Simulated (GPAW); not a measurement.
# S K-edge XANES of BaCu2S2 (I4/mmm), part 2 of 3

Aim: the near-edge shape at the S K edge of BaCu2S2 (I4/mmm), and what the core hole does to it.

GPAW 26.7.0; X-ray absorption from dipole matrix elements to empty bands, plane-wave PAW LDA.

So far. Step 2 (The field without a hole): The mesh shows a gap of 0.38 eV, so the hole is first treated in a charged cell, without the excited electron. Step 3 (Spectrum without a core hole, S atom 4): Main maxima below 24 eV (height): 5.2 eV (2.18), 9.4 eV (0.99) and 15.9 eV (0.97). A K edge sees empty p states on the absorber.

### Step 5. Spectrum with FCH, S atom 4

The holes are 6.9 Å apart. In GPAW the data set carries the hole's charge, so charge=0 means a charged cell and charge=-1 a neutral one. The excited electron is left out and a uniform background balances the charge. After the field has converged, empty bands are computed with the density fixed and the dipole matrix elements are summed.

Input file xas.py:

```python
import numpy as np
from ase import Atoms
from ase.parallel import parprint, paropen
from gpaw import GPAW, PW, FermiDirac, Mixer, MixerDif, setup_paths
from gpaw.test import gen
setup_paths.insert(0, '.')
gen('S', name='fch1s', xcname='LDA', corehole=(1, 0, 1), write_xml=True)
from gpaw.mpi import world
world.barrier()

atoms = Atoms('Ba4Cu8S8',
    cell=[[1.95096482, -1.95096482, -6.32505103],
     [-7.80385929, 0, 0],
     [0, 7.80385929, 0]],
    scaled_positions=[[0, 0, 0],
     [0, 0.5, 0],
     [0, 0.5, 0.5],
     [0, 0, 0.5],
     [0.5, 0.625, 0.875],
     [0.5, 0.125, 0.875],
     [0.5, 0.125, 0.375],
     [0.5, 0.625, 0.375],
     [0.5, 0.875, 0.125],
     [0.5, 0.375, 0.125],
     [0.5, 0.375, 0.625],
     [0.5, 0.875, 0.625],
     [0.28202224, 0.82050556, 0.82050556],
     [0.28202224, 0.32050556, 0.82050556],
     [0.28202224, 0.32050556, 0.32050556],
     [0.28202224, 0.82050556, 0.32050556],
     [0.71797776, 0.67949444, 0.67949444],
     [0.71797776, 0.17949444, 0.67949444],
     [0.71797776, 0.17949444, 0.17949444],
     [0.71797776, 0.67949444, 0.17949444]],
    pbc=True)
atoms.calc = calc = GPAW(legacy_gpaw=True, mode=PW(430), xc='LDA', setups={12: 'fch1s'},
    kpts={'size': (3, 2, 2), 'gamma': True}, occupations=FermiDirac(0.02),
    charge=0, mixer=Mixer(0.1, 5, 50), maxiter=150,
    convergence={'density': 0.0001}, txt='scf.txt')
energy = atoms.get_potential_energy() + calc.get_reference_energy()
ef = calc.get_fermi_level()
out = dict(energy=energy, fermi=ef, forces=atoms.get_forces().tolist())
parprint(f'all-electron energy {energy:.4f} eV, Fermi level {ef:.4f} eV')
ev = np.array([[calc.get_eigenvalues(k, s) for k in range(len(calc.get_ibz_k_points()))] for s in range(calc.get_number_of_spins())])
out['homo'], out['lumo'], out['counts'] = ev[ev < ef].max(), ev[ev > ef].min(), sorted(set((ev < ef).sum((0, 2)).tolist()))
out['filled'] = (ev[:, 0] < ef).sum(1).tolist()

from ase.units import Ha
from gpaw.xas import dipole_matrix_elements
nb = int(calc.get_number_of_electrons() / 2) + 231
top, nb = nb, nb + 8 + nb // 12
nscf = calc.fixed_density(kpts={'size': (3, 3, 3), 'gamma': True}, nbands=nb,
    convergence={'bands': top, 'eigenstates': 1e-5}, maxiter=60, txt='nscf.txt')
cell = atoms.cell.array
ops = [cell.T @ U.T @ np.linalg.inv(cell.T) for U in nscf.wfs.kd.symmetry.op_scc]
filled = [88]  # bands filled in the ground state, by spin
E = np.arange(-6, 34, 0.1)
fwhm = np.interp(E, [4, 25], [0.9, 3.5])
Y, X, zero, highest = 0, 0, 1e9, 1e9
for spin in range(nscf.get_number_of_spins()):
    wfs = nscf.wfs
    A = dipole_matrix_elements(wfs.setups[12])
    eps = np.zeros((wfs.kd.nibzkpts, nb))
    d = np.zeros((3, A.shape[1], wfs.kd.nibzkpts, nb), complex)
    for kpt in wfs.kpt_u:
        if kpt.s == spin and 12 in kpt.P_ani:
            eps[kpt.k] = kpt.eps_n * Ha
            d[:, :, kpt.k] = (kpt.weight * wfs.nspins / 2) ** 0.5 * np.inner(A, kpt.P_ani[12])
    world.sum(eps)
    world.sum(d)
    T = np.einsum('amkn,bmkn->abkn', d, d.conj()).real
    T = sum(np.einsum('ai,ijkn,bj->abkn', R, T, R) for R in ops) / len(ops)
    empty = np.ones_like(eps, bool) & (np.arange(nb) >= filled[spin])
    zero, highest = min(zero, eps[empty].min()), min(highest, eps[:, top - 1].min())
    lines = [(eps, T, empty)] if spin == 0 else lines + [(eps, T, empty)]
for eps, T, empty in lines:
    f = np.einsum('aakn->akn', T).reshape(3, -1)
    x = eps.ravel() - zero
    w = np.interp(x, E, fwhm) / 2.35482
    g = np.exp(-0.5 * ((E[:, None] - x) / w) ** 2) / (w * (2 * np.pi) ** 0.5)
    Y = Y + (f * empty.ravel()) @ g.T
    X = X + (f * ~empty.ravel()) @ g.T
out.update(E=E.round(2).tolist(), xas=Y.tolist(), xes=X.tolist(), zero=zero, valid=highest - zero, nk=len(eps), nb=nb)
for i in range(0, len(E), 10):
    parprint(f'{E[i]:7.2f}', *(f'{v:10.3e}' for v in Y[:, i]))
import json
with paropen('out.json', 'w') as f:
    json.dump(out, f)
```

The run is started by

```sh
$ OMP_NUM_THREADS=1 mpirun -n 4 gpaw python xas.py
```

Numbers of over 12 decimals in the logs are rounded to 6 here.

The program printed:

```text
Input parameters:
  convergence: {density: 0.0001}
  kpts: {gamma: True,
         size: (3, 2, 2)}
  maxiter: 150
  mixer: {backend: pulay,
          beta: 0.1,
          method: separate,
          nmaxold: 5,
          weight: 50}
  mode: {ecut: 430.0,
         name: pw}
  occupations: {fixmagmom: False,
                name: fermi-dirac,
                width: 0.02}
  setups: {12: fch1s}

Initialize ...

[... PAW data sets ...]

Reference energy: -1328151.512271  # eV

Spin-paired calculation

[... convergence settings ...]
Symmetries present (total): 2
  [... symmetry matrices ...]

12 k-points: 3 x 2 x 2 Monkhorst-Pack grid + [0.000000,1/4,1/4]
6 k-points in the irreducible part of the Brillouin zone
       k-points in crystal coordinates                weights
   0:     0.00000000    0.00000000    0.00000000          1/12
   1:     0.00000000    0.50000000    0.00000000          2/12
   2:     0.00000000    0.50000000    0.50000000          1/12
   3:     0.33333333    0.00000000    0.00000000          2/12
   4:     0.33333333    0.50000000    0.00000000          4/12
   5:     0.33333333    0.50000000    0.50000000          2/12

Wave functions: Plane wave expansion
  Cutoff energy: 430.000 eV
  Number of coefficients (min, max): 7786, 7831
  Pulay-stress correction: 0.000000 eV/Ang^3 (de/decut=0.000000)
  Using FFTW library
  Wavefunction extrapolation:
    Improved wavefunction reuse through dual PAW basis

Occupation numbers: Fermi-Dirac:
  width: 0.0200  # eV

Eigensolver
   Davidson(niter=2)

Densities:
  Coarse grid: 35*40*40 grid
  Fine grid: 70*80*80 grid
  Total Charge: 1.000000

Density mixing:
  Method: separate
  Backend: pulay
  Linear mixing parameter: 0.1
  old densities: 5
  Width of damping distribution: 1.1
  Damping of long wavelength oscillations: 50

[... Hamiltonian set-up ...]
Number of atoms: 20
Number of atomic orbitals: 124
Number of bands in calculation: 110
Number of valence electrons: 176
Bands to converge: occupied

... initialized

Initializing position-dependent things.

Density initialized from atomic densities
Creating initial wave functions:
  110 bands from LCAO basis set

              Ba        Ba
           S        S
            Ba Cu    Ba  Cu
        SCu       SCu

             Cu        Cu
       Cu        Cu
            S        S

Atomic positions and initial magnetic moments

Positions:
   0 Ba     0.000000    0.000000    0.000000    ( 0.0000,  0.0000,  0.0000)
   1 Ba    -3.901930    0.000000    0.000000    ( 0.0000,  0.0000,  0.0000)
   2 Ba    -3.901930    3.901930    0.000000    ( 0.0000,  0.0000,  0.0000)
   3 Ba     0.000000    3.901930    0.000000    ( 0.0000,  0.0000,  0.0000)
   4 Cu    -3.901930    5.852894   -3.162526    ( 0.0000,  0.0000,  0.0000)
   5 Cu    -0.000000    5.852894   -3.162526    ( 0.0000,  0.0000,  0.0000)
   6 Cu    -0.000000    1.950965   -3.162526    ( 0.0000,  0.0000,  0.0000)
[...]
17 S     -0.000000    3.901930   -4.541246    ( 0.0000,  0.0000,  0.0000)
  18 S     -0.000000    0.000000   -4.541246    ( 0.0000,  0.0000,  0.0000)
  19 S     -3.901930    0.000000   -4.541246    ( 0.0000,  0.0000,  0.0000)

Unit cell:
           periodic     x           y           z      points  spacing
  1. axis:    yes    1.950965   -1.950965   -6.325051    35     0.1807
  2. axis:    yes   -7.803859    0.000000    0.000000    40     0.1864
  3. axis:    yes    0.000000    7.803859    0.000000    40     0.1864

  Lengths:   6.900638   7.803859   7.803859
  Angles:   90.000000 106.422754 106.422754

Effective grid spacing dv^(1/3) = 0.1902

iter:   1  -135.097579
iter:   2  -125.891139   -0.51  -1.15
iter:   3  -123.356456   -1.29  -1.33
iter:   4  -122.130111   -1.34  -1.43
iter:   5  -121.968542   -2.08  -1.64
iter:   6  -122.131947   -1.75  -1.80
iter:   7  -121.852520   -1.90  -2.19
iter:   8  -121.844067   -3.32  -2.47
iter:   9  -121.839986c  -3.83  -2.70
iter:  10  -121.838928c  -4.07  -3.04
iter:  11  -121.838651c  -4.99  -3.18
iter:  12  -121.838704c  -5.42  -3.30
iter:  13  -121.838613c  -4.85  -3.51
iter:  14  -121.838593c  -6.03  -3.80
iter:  15  -121.838573c  -5.83  -3.94
iter:  16  -121.838570c  -6.88  -4.06c
iter:  17  -121.838569c  -7.50c -4.16c

Converged after 17 iterations.

Dipole moment: (-0.466859, 0.466859, 0.247943) |e|*Ang

Energy contributions relative to reference atoms: (reference = -1328151.512271)

Kinetic:        -35.191735
Potential:       +8.545336
External:        +0.000000
XC:             -95.580664
Entropy (-ST):   -0.000003
Local:           +0.388495
SIC:             +0.000000
--------------------------
Free energy:   -121.838571
Extrapolated:  -121.838569

Showing only first 2 kpts
 Kpt  Band  Eigenvalues  Occupancy
  0    86      7.79406    1.99997
  0    87      7.79463    1.99997
  0    88      8.22047    0.00007
  0    89      8.64359    0.00000

  1    86      7.56844    2.00000
  1    87      7.59553    2.00000
  1    88      9.24211    0.00000
[...]
Fermi level: 8.01609

Gap: 0.426 eV
Transition (v -> c):
  (s=0, k=0, n=87, [0.00, 0.00, 0.00]) -> (s=0, k=0, n=88, [0.00, 0.00, 0.00])
No difference between direct/indirect transitions

Forces in eV/Ang:
  0 Ba   -0.25102    0.25102    0.14669
  1 Ba    0.25568    0.24951    0.16559
  2 Ba    0.24989   -0.24989    0.20544
  3 Ba   -0.24951   -0.25568    0.16559
  4 Cu    0.63567    0.02481   -0.54342
  5 Cu   -0.63193   -0.00200   -0.55334
  6 Cu   -0.06003    0.00029    0.01498
[...]
17 S     0.18627    0.19516    0.36959
 18 S     0.18669   -0.18669    0.33770
 19 S    -0.19516   -0.18627    0.36959
Scalar-relativistic atomic LDA calculation for S (Sulfur, Z=16)
Core hole in 1s state (1s occupation: 1.0)
450 radial gridpoints.
|------------------------------------------------|
|------------------------------------------------|
[... the atom generator's iteration count ...]

Energy contributions:
-------------------------
Kinetic:     +307.027779
XC:           -20.036781
Potential:   -593.463960
-------------------------
Total:       -306.472962

state      eigenvalue         ekin         rmax
-----------------------------------------------
1s^1.0 :   -94.587655   125.271961        0.063
2s^2.0 :    -9.346963    20.537295        0.374
2p^6.0 :    -7.528664    20.376522        0.303
3s^2.0 :    -1.141348     3.532854        1.290
3p^4.0 :    -0.722112     2.839097        1.384
-----------------------------------------------
(units: Bohr and Hartree)

Generating PAW setup
Kinetic energy of the core from tauc = 289.375410
Cutoffs:
rc(s)=1.840
rc(p)=1.850
rc(d)=1.700
rc(vbar)=1.720
rc(comp)=1.430
rc(nct)=1.850

Kinetic energy of the core states: 288.605682
Charge: 1.0
Core electrons: 9.0
Valence electrons: 6.0
Pseudo-core charge: 0.024693
Shape function alpha=4.890
Pseudo-electron charge 6.344591
state    eigenvalue         norm
--------------------------------
3s(2) :    -1.141348     1.235204
*s    :    -0.141348
3p(4) :    -0.722112     0.962372
*p    :     0.277888
*d    :     0.000000
--------------------------------

Diagonalizing with gridspacing h=0.050

state   all-electron     PAW
-------------------------------
3s:      -1.141348    -1.142157
3p:      -0.722112    -0.722797
*d:                   -0.153507
*f:                   -0.016109
-------------------------------
all-electron energy -1328273.3508 eV, Fermi level 8.0161 eV
[...]
31.00  2.257e-06  2.257e-06  2.311e-06
  32.00  2.171e-06  2.171e-06  2.095e-06
  33.00  2.154e-06  2.154e-06  1.996e-06
```

The job ended after 11 min (4 MPI ranks of Arm Neoverse N1, shared host; peak memory 0.54 GiB; 42 min of CPU time).

The S K spectrum, S atom 4, full core hole (charged cell) (energy from the lowest empty level; intensity scaled to a mean of 1 over the first 20 eV; polarised curves are means over the symmetry-equivalent atoms):

| E (eV) | isotropic | ε ⊥ c | ε ∥ c |
| --- | --- | --- | --- |
| -2.00 | 0.00 | 0.00 | 0.00 |
| -1.25 | 0.00 | 0.00 | 0.00 |
| -0.50 | 0.00 | 0.00 | 0.00 |
| 0.25 | 0.07 | 0.02 | 0.15 |
| 1.00 | 0.51 | 0.28 | 0.97 |
| 1.75 | 0.78 | 0.72 | 0.91 |
| 2.50 | 1.31 | 1.45 | 1.01 |
| 3.25 | 1.74 | 2.03 | 1.17 |
| 4.00 | 2.35 | 2.63 | 1.79 |
| 4.75 | 2.16 | 2.16 | 2.16 |
| 5.50 | 1.63 | 1.67 | 1.54 |
| 6.25 | 1.10 | 1.02 | 1.28 |
| 7.00 | 0.80 | 0.70 | 1.00 |
| 7.75 | 0.70 | 0.65 | 0.78 |
| 8.50 | 0.69 | 0.68 | 0.71 |
| 9.25 | 0.78 | 0.75 | 0.85 |
| 10.00 | 0.86 | 0.77 | 1.05 |
| 10.75 | 0.82 | 0.75 | 0.95 |
| 11.50 | 0.78 | 0.78 | 0.77 |
| 12.25 | 0.80 | 0.83 | 0.74 |
| 13.00 | 0.86 | 0.90 | 0.78 |
| 13.75 | 0.95 | 1.00 | 0.86 |
| 14.50 | 1.01 | 1.05 | 0.93 |
| 15.25 | 0.99 | 1.02 | 0.91 |
| 16.00 | 0.92 | 0.95 | 0.85 |
| 16.75 | 0.88 | 0.89 | 0.85 |
| 17.50 | 0.86 | 0.84 | 0.91 |
| 18.25 | 0.84 | 0.80 | 0.93 |
| 19.00 | 0.79 | 0.75 | 0.87 |
| 19.75 | 0.74 | 0.72 | 0.78 |
| 20.50 | 0.71 | 0.70 | 0.73 |
| 21.25 | 0.68 | 0.68 | 0.68 |
| 22.00 | 0.64 | 0.65 | 0.62 |
| 22.75 | 0.61 | 0.62 | 0.57 |
| 23.50 | 0.61 | 0.64 | 0.56 |
| 24.25 | 0.67 | 0.70 | 0.61 |
| 25.00 | 0.78 | 0.81 | 0.72 |
| 25.75 | 0.92 | 0.94 | 0.87 |
| 26.50 | 1.04 | 1.04 | 1.03 |
| 27.25 | 1.11 | 1.09 | 1.15 |
| 28.00 | 1.12 | 1.08 | 1.19 |
| 28.75 | 1.07 | 1.03 | 1.16 |
| 29.50 | 0.99 | 0.96 | 1.06 |
| 30.25 | 0.91 | 0.89 | 0.95 |

Main maxima below 24 eV (height): 4.1 eV (2.36), 10.1 eV (0.86) and 14.6 eV (1.01). 

The hole costs E(hole) − E(ground) = 2465.80 eV, and the lowest empty level of the hole cell on the spectrum's mesh lies at 8.22 eV, which puts the zero at 2474.02 eV. One term is added: -16.82 eV, since the hole is spin-paired here and a spin-polarised one costs that much less in the free atom (computed apart). The photon energy is then 2457.20 eV. The functional and the charged cell's background leave an error in such absolute values: in the free atom LDA prices this hole 9.1 eV below PBE (computed apart), and PBE is itself good to a few eV.

### Step 6. Reference energy of the supercell

The mesh changes for the next run, so it gets a reference energy of its own.

Input file scf.py:

```python
import numpy as np
from ase import Atoms
from ase.parallel import parprint, paropen
from gpaw import GPAW, PW, FermiDirac, Mixer, MixerDif, setup_paths
from gpaw.test import gen
setup_paths.insert(0, '.')
gen('S', name='nch1s', xcname='LDA', corehole=(1, 0, 0), write_xml=True)
from gpaw.mpi import world
world.barrier()

atoms = Atoms('Ba4Cu8S8',
    cell=[[1.95096482, -1.95096482, -6.32505103],
     [-7.80385929, 0, 0],
     [0, 7.80385929, 0]],
    scaled_positions=[[0, 0, 0],
     [0, 0.5, 0],
     [0, 0.5, 0.5],
     [0, 0, 0.5],
     [0.5, 0.625, 0.875],
     [0.5, 0.125, 0.875],
     [0.5, 0.125, 0.375],
     [0.5, 0.625, 0.375],
     [0.5, 0.875, 0.125],
     [0.5, 0.375, 0.125],
     [0.5, 0.375, 0.625],
     [0.5, 0.875, 0.625],
     [0.28202224, 0.82050556, 0.82050556],
     [0.28202224, 0.32050556, 0.82050556],
     [0.28202224, 0.32050556, 0.32050556],
     [0.28202224, 0.82050556, 0.32050556],
     [0.71797776, 0.67949444, 0.67949444],
     [0.71797776, 0.17949444, 0.67949444],
     [0.71797776, 0.17949444, 0.17949444],
     [0.71797776, 0.67949444, 0.17949444]],
    pbc=True)
atoms.calc = calc = GPAW(legacy_gpaw=True, mode=PW(430), xc='LDA', setups={12: 'nch1s'},
    kpts={'size': (2, 2, 2), 'gamma': True}, occupations=FermiDirac(0.02),
    charge=0, mixer=Mixer(0.1, 5, 50), maxiter=150,
    convergence={'density': 0.0001}, txt='scf.txt')
energy = atoms.get_potential_energy() + calc.get_reference_energy()
ef = calc.get_fermi_level()
out = dict(energy=energy, fermi=ef, forces=atoms.get_forces().tolist())
parprint(f'all-electron energy {energy:.4f} eV, Fermi level {ef:.4f} eV')
ev = np.array([[calc.get_eigenvalues(k, s) for k in range(len(calc.get_ibz_k_points()))] for s in range(calc.get_number_of_spins())])
out['homo'], out['lumo'], out['counts'] = ev[ev < ef].max(), ev[ev > ef].min(), sorted(set((ev < ef).sum((0, 2)).tolist()))
out['filled'] = (ev[:, 0] < ef).sum(1).tolist()
import json
with paropen('out.json', 'w') as f:
    json.dump(out, f)
```

The run is started by

```sh
$ OMP_NUM_THREADS=1 mpirun -n 4 gpaw python scf.py
```

The program printed:

```text
Input parameters:
  convergence: {density: 0.0001}
  kpts: {gamma: True,
         size: (2, 2, 2)}
  maxiter: 150
  mixer: {backend: pulay,
          beta: 0.1,
          method: separate,
          nmaxold: 5,
          weight: 50}
  mode: {ecut: 430.0,
         name: pw}
  occupations: {fixmagmom: False,
                name: fermi-dirac,
                width: 0.02}
  setups: {12: nch1s}

Initialize ...

[...]
3s(2) :    -0.634959     1.191395
*s    :     0.365041
3p(4) :    -0.261139     0.997058
*p    :     0.738861
*d    :     0.000000
--------------------------------

Diagonalizing with gridspacing h=0.050

state   all-electron     PAW
-------------------------------
3s:      -0.634959    -0.635587
3p:      -0.261139    -0.261554
*d:                    0.043150
*f:                    0.074695
-------------------------------
all-electron energy -1330739.1528 eV, Fermi level 7.9796 eV
[key lines of the parts left out:]
Converged after 18 iterations.
Dipole moment: (-0.000000, 0.000000, 0.000000) |e|*Ang
Free energy:   -102.610711
Fermi level: 7.97964
```

It took 98 s on 4 MPI ranks; peak memory 0.31 GiB.

Reference energy: -1330739.153 eV with the cores included.

(Part 2 of 3 ends here.)

[Banner, clock and machine lines of the logs are left out without a mark of their own.]

[Logs are printed without paths, hosts, clocks, repeated set-up lines and the standing remarks that a program may print on its own settings, such as how far it seeks lower states.]

[Hosts, paths, dates, database ids (printed as entryN), source tags and the programs' standing remarks are cut or masked in the printed files.]

[Lists of maxima count a maximum above −3 eV only where it reaches 4 % of the highest in the window and stands out from its surroundings by 2 % of it (1.5 % where it reaches 55 %); shoulders and weaker maxima are passed over, and of the rest the first, up to two pre-edge ones and the few strongest are named.]
